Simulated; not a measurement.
# Simulated STM of C6H6 on 1T-SnS2, top site, part 2 of 3

Wanted: filled- and empty-state images of C6H6 on 1T-SnS2, top site.

Plane-wave DFT, PBE-D3(BJ), built-in PAW (the session's first sound run).

So far. Step 2 (Relaxing the slab): The gap is 1.48 eV.

### 3. Band densities for the images

This step: plane-wave DFT, PBE-D3(BJ), built-in PAW; Tersoff-Hamann images.

In the Tersoff-Hamann model the current follows the density of the states between the Fermi level and the bias, at the tip's place. That density is a faint tail, so the mesh is dense, empty bands are added and converged tightly, and narrow windows give the spectrum.

File input.yaml:

```yaml
crystal:
  lattice:
    - [11.1, 0.0, 0.0]
    - [-5.55, 9.612881982, 0.0]
    - [0.0, 0.0, 21.9151668408]
  atoms:
    - { symbol: S, position: [0.2222222211, 0.1111111122, 0.387859242] }
    - { symbol: S, position: [0.2220892978, 0.4465411072, 0.3878508862] }
    - { symbol: S, position: [0.2215349579, 0.7786352495, 0.3886202054] }
    - { symbol: S, position: [0.5546980838, 0.1117983754, 0.3886202054] }
    - { symbol: S, position: [0.5550696319, 0.4453770834, 0.3886285155] }
    - { symbol: S, position: [0.5547176327, 0.7786157006, 0.3885902265] }
    - { symbol: S, position: [0.8867922261, 0.1112440355, 0.3878508862] }
    - { symbol: S, position: [0.8879448125, 0.4453885208, 0.3886281545] }
    - { symbol: S, position: [0.8879562499, 0.7782637015, 0.3886285155] }
    - { symbol: Sn, position: [-0.0004637746, 0.0013692487, 0.4549714962] }
    - { symbol: Sn, position: [-0.0005176256, 0.3338509589, 0.4549868341] }
    - { symbol: Sn, position: [-0.0005157337, 0.667599134, 0.4558935318] }
    - { symbol: Sn, position: [0.3325304584, 0.0008028749, 0.45569021] }
    - { symbol: Sn, position: [0.3319640846, 0.3337971079, 0.4549714962] }
    - { symbol: Sn, position: [0.3325069329, 0.6673757014, 0.4556185972] }
    - { symbol: Sn, position: [0.665957632, 0.0008264005, 0.4556185972] }
    - { symbol: Sn, position: [0.6657341993, 0.3338490671, 0.4558935318] }
    - { symbol: Sn, position: [0.6657333797, 0.6675999536, 0.4558885227] }
    - { symbol: S, position: [0.1103131202, 0.2230202131, 0.5212089815] }
    - { symbol: S, position: [0.1102983841, 0.5560550337, 0.5227845412] }
    - { symbol: S, position: [0.1102669229, 0.889986512, 0.5228210949] }
    - { symbol: S, position: [0.4433468213, 0.2230664104, 0.5228210949] }
    - { symbol: S, position: [0.4433424634, 0.5560104862, 0.5227807381] }
    - { symbol: S, position: [0.4436812611, 0.8896520722, 0.5229246115] }
    - { symbol: S, position: [0.7772782996, 0.2230349492, 0.5227845412] }
    - { symbol: S, position: [0.7769795574, 0.5563537759, 0.5230388813] }
    - { symbol: S, position: [0.7773228471, 0.88999087, 0.5227807381] }
    - { symbol: C, position: [0.1086839047, 0.3505082793, 0.6650656109] }
    - { symbol: C, position: [0.2345333364, 0.3505056927, 0.6653572162] }
    - { symbol: C, position: [0.2345355529, 0.2246499647, 0.6656570978] }
    - { symbol: C, position: [0.1086833687, 0.0987977804, 0.6656570978] }
    - { symbol: C, position: [0.9828276407, 0.0987999969, 0.6653572162] }
    - { symbol: C, position: [0.9828250541, 0.2246494286, 0.6650656109] }
    - { symbol: H, position: [0.1086948759, 0.4487049615, 0.6643378364] }
    - { symbol: H, position: [0.3327272524, 0.4487065366, 0.6648526609] }
    - { symbol: H, position: [0.3327353129, 0.2246411401, 0.6653753816] }
    - { symbol: H, position: [0.1086921932, 1.0005980204, 0.6653753816] }
    - { symbol: H, position: [0.8846267968, 1.0006060809, 0.6648526609] }
    - { symbol: H, position: [0.8846283718, 0.2246384575, 0.6643378364] }
kpoints:
  mp_grid: { grid: [6, 6, 1] }
hamiltonian:
  xc: pbe
  dispersion: d3bj
scf:
  occupations: { method: fermi_dirac, width: 0.05 }
  convergence: { dr2_threshold: 1.0e-09 }
  n_extra_bands: 52
efield:
  axis: 3
  dipole_correction: true
  ramp_position: 0.97
  ramp_width: 0.06
output:
  band_densities:
    - { e_range: [-0.8, 0] }
    - { e_range: [-2.0, 0] }
    - { e_range: [-3.0, 0] }
    - { e_range: [0, 0.8] }
    - { e_range: [0, 2.0] }
    - { e_range: [0, 3.0] }
    - { e_range: [-3.0, -2.8] }
    - { e_range: [-2.8, -2.6] }
    - { e_range: [-2.6, -2.4] }
    - { e_range: [-2.4, -2.2] }
    - { e_range: [-2.2, -2.0] }
    - { e_range: [-2.0, -1.8] }
    - { e_range: [-1.8, -1.6] }
    - { e_range: [-1.6, -1.4] }
    - { e_range: [-1.4, -1.2] }
    - { e_range: [-1.2, -1.0] }
    - { e_range: [-1.0, -0.8] }
    - { e_range: [-0.8, -0.6] }
    - { e_range: [-0.6, -0.4] }
    - { e_range: [-0.4, -0.2] }
    - { e_range: [-0.2, 0.0] }
    - { e_range: [0.0, 0.2] }
    - { e_range: [0.2, 0.4] }
    - { e_range: [0.4, 0.6] }
    - { e_range: [0.6, 0.8] }
    - { e_range: [0.8, 1.0] }
    - { e_range: [1.0, 1.2] }
    - { e_range: [1.2, 1.4] }
    - { e_range: [1.4, 1.6] }
    - { e_range: [1.6, 1.8] }
    - { e_range: [1.8, 2.0] }
    - { e_range: [2.0, 2.2] }
    - { e_range: [2.2, 2.4] }
    - { e_range: [2.4, 2.6] }
    - { e_range: [2.6, 2.8] }
    - { e_range: [2.8, 3.0] }
  band_residual_tolerance: 0.0001
  dos: { projected: true, e_range: [-5, 4] }
  write_potential: true
  write_density: true
  volumetric_format: npy
basis:
  ecutwfc: "600 eV"
```

Launch:

```console
dft run input.yaml --threads 4 --pin off --max-ram 12288MiB --backend cpu --events-out ev --progress --plain --runs-dir out
```

Numbers of over 12 decimals in the logs are rounded to 6 here.

What it wrote:

```text
[...]
Crystal: 39 atoms, lattice volume = 2338.414 Å³
Basis set: ecut = 600 eV, 77943 PW (Γ)
Bands: 184, of which v1, the nominal top of the filled ones, is band 132 counted from 1 (131 counted from 0)
Symmetry: 2 space group operations
[...]
k-points: 13 of 36 (time reversal used)
[...]
SCF iter   1: F=—  HF=-72073.658878 eV  |F-HF|=—  |Δ(HF+E_count)|=         —  Δρ=1.53e-3  dr2=3.47e-1  ethr=1.77e-3  p=0.411 e·Å  D=3.18e-2 V/Å  ΔV_dip=-0.70 eV  dr2_dipole=4.73e-2  V_vac-E_F(+/−)=5.15/5.85 eV  ⟨swp⟩=7.2  Hψ=11524  notcnv=0  defer=414
[...]
SCF iter  12: F=-72073.511336 eV  HF=-72073.511336 eV  |F-HF|=6.69e-10  |Δ(HF+E_count)|=   4.02e-9  Δρ=1.44e-7  dr2=8.58e-10  ethr=1.00e-12  p=0.092 e·Å  D=7.12e-3 V/Å  ΔV_dip=-0.16 eV  dr2_dipole=7.66e-12  V_vac-E_F(+/−)=5.73/5.89 eV  ⟨swp⟩=26.5  Hψ=17183  notcnv=0
SCF 1 converged in 12 iterations: F = -72073.511336 eV  dr2 = 8.58e-10
[...]
WARN: The input density's exchange-correlation potential varies sharply where the density is thin. Do not read a vacuum level from v_tot or v_xc, or from such a field of the output density. On a cell that repeats whose density bears no net charge and no dipole along the vacuum's axis use v_es (v_loc + v_h of the components); under efield.dipole_correction with no amplitude use v_es + v_field, which holds any external [...]
SCF converged after 12 iterations
the last check of whether an eigenvalue changes by more than its tolerance under the output density was not made (no_room)
Free energy (F): -72073.511336 eV
[...]
Internal energy: -72073.511334 eV  (E = F + TS)
E sigma→0 (E₀):  -72073.511335 eV
Entropy (-TS):   -0.000001 eV (-0.000 meV/atom)
Fermi energy:    -2.074518 eV
Dipole field:    D = 0.007125 V/Å  (p = 0.092076 e·Å, saw-weighted, corrected)
Work function:   Φ+ = 5.7315 eV   Φ− = 5.8877 eV
[...]
--- Band table (eV; the first three rows and the last of 13) ---
  k-point 0: bands = [... 128 lower, -3.1364, -3.1364, -2.8575, -2.8574, -0.9500, -0.9496, -0.9493, -0.9421, ... 48 higher]
  k-point 1: bands = [... 128 lower, -3.1158, -3.0916, -2.8587, -2.8512, -1.2018, -0.9714, -0.9657, -0.6892, ... 48 higher]
  k-point 2: bands = [... 128 lower, -3.0649, -3.0412, -2.8611, -2.8428, -1.3671, -0.8086, -0.8010, -0.4265, ... 48 higher]
  k-point 12: bands = [... 128 lower, -3.0372, -3.0313, -2.8618, -2.8399, -1.4237, -0.5972, -0.5936, -0.5814, ... 48 higher]
--- Band densities, each state counted as filled ---
  window                                       electrons  max residual (eV)  cut levels
  e_range: [-0.8, 0]                            4.000000             1.0e-6           0
  e_range: [-2, 0]                             45.166667             1.7e-6           0
  e_range: [-3, 0]                             64.833333             1.7e-6           0
  e_range: [0, 0.8]                             1.166667             3.1e-5           0
  e_range: [0, 2]                              17.777778             4.5e-5           0
  e_range: [0, 3]                              18.055556             4.5e-5           0
  e_range: [-3, -2.8]                           7.166667             9.1e-7           0
  e_range: [-2.8, -2.6]                         7.166667             1.3e-6           0
  e_range: [-2.6, -2.4]                         1.333333             1.3e-6           0
  e_range: [-2.4, -2.2]                         3.000000             1.5e-6           0
  e_range: [-2.2, -2]                           1.000000             1.5e-6           0
  e_range: [-2, -1.8]                           3.666667             1.3e-6           0
  e_range: [-1.8, -1.6]                         7.055556             1.5e-6           0
  e_range: [-1.6, -1.4]                         8.777778             1.6e-6           0
  e_range: [-1.4, -1.2]                        12.222222             1.5e-6           0
  e_range: [-1.2, -1]                           8.444444             1.7e-6           0
  e_range: [-1, -0.8]                           1.000000             1.6e-6           0
  e_range: [-0.8, -0.6]                         4.000000             1.0e-6           0
  e_range: [-0.6, -0.4]                         0.000000                  -           0
  e_range: [-0.4, -0.2]                         0.000000                  -           0
  e_range: [-0.2, 0]                            0.000000                  -           0
  e_range: [0, 0.2]                             0.000000                  -           0
  e_range: [0.2, 0.4]                           0.000000                  -           0
  e_range: [0.4, 0.6]                           0.000000                  -           0
  e_range: [0.6, 0.8]                           1.166667             3.1e-5           0
  e_range: [0.8, 1]                             1.000000             3.4e-5           0
  e_range: [1, 1.2]                             2.000000             4.5e-5           0
  e_range: [1.2, 1.4]                           1.388889             2.4e-5           0
  e_range: [1.4, 1.6]                           2.666667             3.0e-5           0
  e_range: [1.6, 1.8]                           6.444444             3.3e-5           0
  e_range: [1.8, 2]                             3.111111             3.3e-5           0
  e_range: [2, 2.2]                             0.222222             2.2e-5           0
  e_range: [2.2, 2.4]                           0.000000                  -           0
  e_range: [2.4, 2.6]                           0.000000                  -           0
  e_range: [2.6, 2.8]                           0.000000                  -           0
  e_range: [2.8, 3]                             0.055556             2.3e-6           0
```

The job ended after 11 min (4 threads of Arm Neoverse V1, shared host; peak memory 10 GiB; 44 min of CPU time).

Numbers from this step:

```yaml
dipole_along_the_normal: 0.09208 e·Å
decay_constant_at_minus_0p8_v: 1.498 Å⁻¹
decay_constant_at_minus_2_v: 1.495 Å⁻¹
decay_constant_at_minus_3_v: 1.500 Å⁻¹
decay_constant_at_plus_0p8_v: 1.347 Å⁻¹
decay_constant_at_plus_2_v: 1.168 Å⁻¹
decay_constant_at_plus_3_v: 1.166 Å⁻¹
step_between_the_vacuum_levels: -0.1561 eV
```

Tip height over the top atom over a1 and a2. Constant current at the density 8.442e-09 e/Å^3, sample bias +0.8 V.

Values in Å, 12 rows by 16 columns, each cell a mean:
```
4.31 4.19 3.96 3.54 2.87 2.20 1.88 1.77 1.83 1.96 2.46 3.32 3.83 4.12 4.28 4.34
3.82 3.53 2.72 2.26 2.09 1.99 1.79 1.73 1.93 2.03 2.04 2.59 3.50 3.80 3.94 3.95
2.54 1.89 1.86 2.04 2.08 2.00 1.91 1.98 2.07 2.02 1.84 1.85 2.68 3.09 3.17 3.03
1.87 1.79 1.84 2.11 2.43 2.56 2.50 2.18 1.87 1.83 1.83 1.95 2.20 2.36 2.34 2.14
2.16 2.50 3.14 3.52 3.64 3.66 3.57 3.33 2.42 2.04 2.04 2.03 1.97 1.98 2.06 2.10
3.50 3.86 4.05 4.14 4.17 4.15 4.05 3.85 3.44 2.80 2.32 2.05 1.91 2.09 2.42 2.92
4.20 4.35 4.40 4.41 4.42 4.40 4.30 4.07 3.64 2.94 2.31 2.06 2.16 2.65 3.34 3.88
4.45 4.46 4.41 4.42 4.48 4.48 4.35 4.07 3.54 2.60 2.03 1.99 2.50 3.40 3.98 4.30
4.44 4.23 4.11 4.33 4.47 4.45 4.26 3.87 2.92 1.85 1.80 1.95 3.22 3.95 4.30 4.46
4.31 4.05 4.14 4.39 4.44 4.31 3.99 3.36 1.87 1.91 1.84 2.61 3.72 4.17 4.40 4.45
4.42 4.40 4.43 4.40 4.26 3.96 3.38 2.32 2.05 2.07 2.22 3.26 3.92 4.25 4.41 4.45
4.49 4.46 4.37 4.18 3.86 3.28 2.42 2.02 2.03 2.03 2.51 3.43 3.94 4.24 4.40 4.48
```
Columns: a1 from 0 to 0.967; rows upwards: a2 from 0 to 0.967.

Tip height over the top atom over a1 and a2. Constant current at the density 1.179e-07 e/Å^3, sample bias +2 V.

Ten even steps from '0' (3.06 Å) to '9' (4.49 Å), each cell a mean:
```
888776543210000000012356778888
776654321100000000012345667777
555432210000000000012234555666
333211100000000000011223344444
211110000000000000011112222222
110000000011100000000111111111
000111112222211111000000000000
001122333333332211000000000000
112344555555443321100000000000
234556677776654321100000000011
456777888887765432100000000123
678889999988765432100000001235
789999999998876432100000113456
899999999998875432100001234678
999999999998865421100012356789
999999999998765321000123467899
999999999998754211001134678999
999999999987643210011245688999
999999999876432100012346789999
999999998764321000012356789999
999999887543210000012456789999
999988765421100000012456788999
```
Columns: a1 from 0 to 0.967; rows upwards: a2 from 0 to 0.967.

Tip height over the top atom over a1 and a2. Constant current at the density 1.202e-07 e/Å^3, sample bias +3 V.

Ten even steps from '0' (3.05 Å) to '9' (4.49 Å), each cell a mean:
```
888776543210000000112356678888
776654321100000000112345667777
555432210000000000012234555666
333211100000000000011223344444
221110000000000000011112222222
110000001111110000000111111111
000111112222211111000000000000
011122333333332211100000000000
112344555555443321100000000000
234556677766654321100000000011
456777888887765432100000000123
678889999988765432100000001245
789999999998876432100000113456
899999999998875432100001234678
999999999998865421100012356789
999999999998765321000123467899
999999999988754211001134678999
999999999987643210011245688999
999999999876432100012346789999
999999998764321000012356789999
999999887543210000012456789999
999988765421100000112456788999
```
Columns: a1 from 0 to 0.967; rows upwards: a2 from 0 to 0.967.

Tip height over the top atom over a1 and a2. Constant current at the density 1.530e-06 e/Å^3, sample bias -3 V.

Ten even steps from '0' (1.58 Å) to '9' (4.44 Å), each cell a mean:
```
999988776531000000245678899999
888887654310000000245677888899
877766542100000001245667778888
666554310000000001234566667777
554332110000000001233445555555
332222222222222222122333333333
112234444555544433211111111111
123455666666665543210000000000
345677777777776654310000000012
567788888888877665310000000134
778889999999887765310000001356
889999999999988765310000124567
999999999999988765310001346778
999999999999988765310013567889
999999999999988764311245678899
999999999999987654212356788999
999889999999887643223567889999
998899999998876532134577899999
999999999988765321235678899999
999999999887653201245678999999
999999998876431001245678999999
999999887754210000245678899999
```
Columns: a1 from 0 to 0.967; rows upwards: a2 from 0 to 0.967.

Density over a1 and a2. Constant height 4 Å over the top atom, sample bias +0.8 V.

Values in units of 1e-8 e/Å³, 12 rows by 16 columns, each cell a mean:
```
2.0 1.5 0.9 0.4 0.2 0.1 0.0 0.0 0.0 0.0 0.1 0.3 0.6 1.2 1.8 2.1
0.7 0.4 0.2 0.1 0.0 0.0 0.0 0.0 0.0 0.0 0.1 0.2 0.3 0.6 0.8 0.8
0.1 0.1 0.0 0.0 0.0 0.0 0.0 0.0 0.0 0.0 0.0 0.1 0.1 0.2 0.2 0.2
0.0 0.0 0.0 0.1 0.1 0.1 0.1 0.1 0.0 0.0 0.0 0.0 0.0 0.1 0.1 0.0
0.1 0.1 0.3 0.4 0.4 0.5 0.4 0.3 0.1 0.1 0.0 0.0 0.0 0.0 0.0 0.0
0.4 0.7 1.1 1.3 1.4 1.3 1.0 0.6 0.3 0.1 0.1 0.0 0.0 0.0 0.1 0.2
1.5 2.2 2.6 2.7 2.7 2.5 1.9 1.0 0.4 0.1 0.1 0.0 0.0 0.1 0.3 0.7
3.1 3.3 2.9 2.9 3.4 3.3 2.2 1.0 0.4 0.1 0.0 0.0 0.1 0.3 0.9 2.0
3.2 1.9 1.3 2.3 3.4 3.0 1.7 0.7 0.2 0.1 0.0 0.1 0.3 0.8 2.0 3.1
2.2 1.0 1.4 2.7 3.0 2.0 0.9 0.3 0.1 0.0 0.0 0.2 0.5 1.4 2.6 3.1
3.0 2.8 2.9 2.7 1.8 0.9 0.3 0.1 0.0 0.0 0.1 0.3 0.8 1.7 2.7 3.2
3.5 3.1 2.4 1.5 0.7 0.3 0.1 0.0 0.0 0.0 0.1 0.3 0.8 1.6 2.6 3.3
```
Columns: a1 from 0 to 0.967; rows upwards: a2 from 0 to 0.967.

Table of local density of states 4 A over the top atom by energy, zero at the Fermi level of the run, which the smearing sets inside the gap; values in e/(Å³ eV):

```tsv
energy (eV)	mean over the cell	over C (atom 28)	over H (atom 34)
-2.90	1.6e-7	8.6e-7	3.1e-7
-2.70	1.7e-7	5.1e-7	3.9e-7
-2.50	1.9e-8	9.7e-8	3.9e-8
-2.30	2.7e-8	1.5e-7	5.3e-8
-2.10	4.8e-9	2.7e-8	9.6e-9
-1.90	4.2e-8	1.8e-7	1.1e-7
-1.70	1.2e-7	5.4e-7	2.8e-7
-1.50	2.2e-7	9.8e-7	5.7e-7
-1.30	3.4e-7	1.6e-6	8.7e-7
-1.10	3.4e-7	1.8e-6	8.1e-7
-0.90	1.5e-8	5.4e-8	4.5e-8
-0.70	6.2e-6	2.1e-5	1.8e-5
-0.50	0	0	0
-0.30	0	0	0
-0.10	0	0	0
0.10	0	0	0
0.30	0	0	0
0.50	0	0	0
0.70	4.2e-8	1.5e-7	1.2e-7
0.90	2.9e-8	1.0e-7	8.4e-8
1.10	5.0e-8	1.7e-7	1.4e-7
1.30	3.6e-8	1.2e-7	8.8e-8
1.50	1.1e-7	3.7e-7	2.4e-7
1.70	1.7e-7	5.6e-7	4.4e-7
1.90	1.5e-7	5.1e-7	2.6e-7
2.10	1.1e-8	4.3e-8	2.1e-8
2.30	0	0	0
2.50	0	0	0
2.70	0	0	0
2.90	7.7e-10	2.5e-9	1.1e-9
```

States from -2 to 0 eV. Planar mean of the window's density against height over the top atom:

```tsv
height over the top atom (Å)	planar mean of the window's density (e/Å³)
1.50	0.00246
1.75	0.00120
2.00	5.7e-4
2.25	2.7e-4
2.50	1.3e-4
2.75	6.2e-5
3.00	2.9e-5
3.25	1.4e-5
3.50	6.5e-6
3.75	3.1e-6
4.00	1.5e-6
4.25	6.9e-7
4.50	3.3e-7
4.75	1.6e-7
5.00	7.4e-8
5.25	3.6e-8
5.50	1.7e-8
5.75	8.2e-9
6.00	4.0e-9
6.25	1.9e-9
```

Projected DOS per atom over height of the atomic layer and energy from the Fermi level. Layers: S9 Sn9 S9 H6C6 from below.

Ten even steps from '_' (0.00 states/eV) to '@' (2.36 states/eV), each cell a mean:
```
__::____
________
________
________
________
--==--__
......__
__..____
________
________
________
______--
@@__@@__
@@__@@__
--__--__
::__::__
==..==--
==::==__
::..::__
::..::__
......__
::::::--
```
Columns: height of the atomic layer (Å) from 8.51 to 14.6 (not evenly spaced); rows upwards: energy from the Fermi level (eV) from -4.97 to 3.92.

Band density in the ca plane at fractional y = 0.223, with atoms of S and C and H within 0.2 Å of it.

Ten steps, logarithmic in the rise over the least value, from '0' (0.00 Å⁻³) to '9' (0.39 Å⁻³), each cell a mean:
```
00000000000000100002469989853100000000000000
00000000000000000001356636642100000000000000
00000000000000000000123213321000000000000000
00000000000001100000000000100000000000000000
00000000000012201210000000000000000000000000
00000000000012202320000000000000000000000000
00000000000001002210000000000000000000000000
00000000000000000000000000000000000000000000
00000000000000000000000000000000000000000000
00000000000000000000000000000000000000000000
00000000000000000000000000000000000000000000
00000000000000001110000000000000000000000000
00000000000012102310000000000000000000000000
00000000000012201210000000000000000000000000
00000000000001100000000000000000000000000000
00000000000000000000122102211000000000000000
00000000000000000001245425532100000000000000
00000000000000000002468879753100000000000000
00000000000001211002469989853100000000000000
00000000000002332001356637642100000000000000
00000000000001221000123203321000000000000000
00000000000001210000011101110000000000000000
00000000000012332001245425532000000000000000
00000000000011221002468879753100000000000000
```
Columns run along c (16.0 Å, from fractional 0.27 to 1.00 of the cell), rows up along a (11.1 Å). Atoms in or near the plane, at fractional coordinates: S at (0.52, 0.11), S at (0.52, 0.44), S at (0.52, 0.78), C at (0.67, 0.23), C at (0.67, 0.98), H at (0.67, 0.33), H at (0.66, 0.88).

Band density in the ca plane at fractional y = 0.223, with atoms of S and C and H within 0.2 Å of it.

Ten even steps from '0' (0.00 Å⁻³) to '9' (0.43 Å⁻³), each cell a mean:
```
00000000000000000012221000000000002796941000
00000000000000000012221000000000001210210000
00000000000000000011111000111110000000000000
00000000000000000000000001355541000000000000
00000000000000000000000003783783100000000000
00000000000000000000000003772794100000000000
00000000000000000000000002466652000000000000
00000000000000000001110000122210000000000000
00000000000000000012221000000000000000000000
00000000000000000012221000000000000000000000
00000000000000000001111000111110000000000000
00000000000000000000000001355531000000000000
00000000000000000000000003783784100000000000
00000000000000000000000003772794100000000000
00000000000000000000000002466652000000000000
00000000000000000001110000122210000000000000
00000000000000000012221000000000000100110000
00000000000000000012221000000000002553631000
00000000000000000001111000111110002796941000
00000000000000000000000001355531001210210000
00000000000000000000000013773883100000000000
00000000000000000000000013872893100000000000
00000000000000000000000002466652000100110000
00000000000000000001110000122210002553631000
```
Columns run along c (16.0 Å, from fractional 0.06 to 0.79 of the cell), rows up along a (11.1 Å). Atoms in or near the plane, at fractional coordinates: S at (0.52, 0.11), S at (0.52, 0.44), S at (0.52, 0.78), C at (0.67, 0.23), C at (0.67, 0.98), H at (0.67, 0.33), H at (0.66, 0.88).

[end of part 2 of 3]

[Logs are printed without paths, hosts, clocks, repeated set-up lines and the standing remarks that a program may print on its own settings, such as how far it seeks lower states.]

[Hosts, paths, dates, database ids (printed as entryN), source tags and the programs' standing remarks are cut or masked in the printed files.]
